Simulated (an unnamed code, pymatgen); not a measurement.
## What cell gives these lines?

A single-phase powder gives the lines below with Cu Kα (mean) X-rays, λ = 1.54184 Å. It contains Ba, Ni and Ti.

Calculated pattern (pymatgen): kinematic powder X-ray diffraction, neutral independent atoms without anomalous dispersion, Lorentz-polarisation factor of an unpolarised beam without monochromator, isotropic B of 1 Å² (Ba), 1.41 Å² (Ni) and 1.59 Å² (Ti). Listed are all lines between 5° and 70°, the first 22.

2θ in degrees (relative intensity): 14.892 (9.0), 22.176 (13), 29.675 (28), 30.044 (9.1), 30.812 (87), 33.357 (100), 42.464 (48), 42.735 (3.2), 43.573 (40), 45.242 (2.6), 48.415 (3.5), 52.890 (6.3), 53.377 (31), 55.490 (14), 58.469 (2.6), 61.615 (13), 62.447 (5.3), 62.471 (23), 63.780 (1.0), 64.189 (0.2), 66.332 (0.7), 69.864 (3.8)

Find the lattice, the cell and the symmetry.

A cell with tetragonal axes accounts for every line: 1/d² = (h² + k²)/a² + l²/c². Least squares over the listed lines gives 1/a² = 0.055168 and 1/c² = 0.007065 Å⁻².

```
2θ (°)  1/d² obs  hkl  1/d² calc
14.892   0.02826  002    0.02826
22.176   0.06223  101    0.06223
29.675   0.11034  110    0.11034
30.044   0.11304  004    0.11303
30.812   0.11875  103    0.11875
33.357   0.13860  112    0.13859
42.464   0.22067  200    0.22067
42.735   0.22337  114    0.22337
43.573   0.23178  105    0.23178
45.242   0.24893  202    0.24893
48.415   0.28290  211    0.28290
52.890   0.33370  204    0.33371
53.377   0.33943  213    0.33942
55.490   0.36466  116    0.36466
58.469   0.40133  107    0.40133
61.615   0.44135  220    0.44134
62.447   0.45214  008    0.45214
62.471   0.45245  215    0.45246
63.780   0.46960  222    0.46960
64.189   0.47500  206    0.47500
66.332   0.50357  301    0.50358
69.864   0.55168  310    0.55168
```

Cell: a = 4.2575 Å, c = 11.8975 Å; volume 215.7 Å³.

All indices obey h+k+l=2n, so the lattice is body-centred (I). The space group sets no further condition on zones or rows. Absences alone leave I4, I-4, I4/m, I422, I4mm, I-4m2, I-42m and I4/mmm; intensities must choose among them.

The lines alone don't give the cell's content. In the model, 2 formula units of BaTi3Ni fill the cell, 21.6 Å³ a site, density 5.23 g/cm³.

The structure behind the pattern is BaTi3Ni in I4mm (no. 107):

| site | atom | x | y | z |
| --- | --- | --- | --- | --- |
| 2a | Ba | 1/2 | 1/2 | 0.4962 |
| 2a | Ni | 1/2 | 1/2 | 0.1205 |
| 2a | Ti | 0 | 0 | 0.3896 |
| 4b | Ti | 1/2 | 0 | 0.2383 |

The structure is made up (other elements in a known structure type) and was relaxed with DFT (PBE) in that symmetry; it need not be stable.

Wall times of the underlying runs (BaTi3Ni), all on 4 threads of Arm Neoverse V2, shared host:

| program | run | level | atoms | k-mesh | cutoff | wall time |
| --- | --- | --- | --- | --- | --- | --- |
| pymatgen | X-ray powder pattern | – | – | – | – | 1.4 s |
| unnamed code | cell relaxation | PBE, spin-polarised | 5 | 9×9×9 | 420 eV | 5.3 min |

[Logs are printed without paths, hosts, clocks, repeated set-up lines and the standing remarks that a program may print on its own settings, such as how far it seeks lower states.]

[A formula made up here can match a known compound.]
